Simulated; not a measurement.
Entries from a set of simulations; values are calculated unless marked as measured. Some values are withheld and marked by numbers in brackets.

**The perfect Al wire along [111], 7 atoms a period**

The cell holds 7 atoms: 7 Al. Its edges and angles: a = 9.657 Å, b = 10.099 Å, c = 6.155 Å, α = 90.0°, β = 90.0°, γ = 90.0°. Vacuum lies along a and b. The structure's axis is c.

```
method                                                      : DFT PBE, plane waves, PAW; relaxation of a wire's period; PAW set soft_1 (and 1 further level or step)
program                                                     : unnamed code
settings of one run                                         : cutoff 420 eV, 1×1×12 k-mesh, Fermi-Dirac occupations, smearing width 0.05 eV, PAW set soft 1
cost                                                        : 2 runs, 35 s in all on 4 threads of Arm Neoverse N1, shared host (the runs of this entry)
notes                                                       : Values taken over the cell’s volume include its vacuum.
cell length, PBE                                            : 6.155 Å
ballistic conductance by band crossings, a lower bound, PBE : [1]
```

Q: Give the missing entries.

[1] ballistic conductance by band crossings, a lower bound, PBE (Al wire along [111], 7 atoms a period): 2 G₀. Under PBE the cell's length is 6.16 Å, and the bands cross the Fermi level 2 times between Γ and Z, which gives a perfect wire at least 2 G₀ (opposite crossings within one step of the path cancel in such a count).

[Logs are printed without paths, hosts, clocks, repeated set-up lines and the standing remarks that a program may print on its own settings, such as how far it seeks lower states.]

[Hosts, paths, dates, database ids (printed as entryN), source tags and the programs' standing remarks are cut or masked in the printed files.]
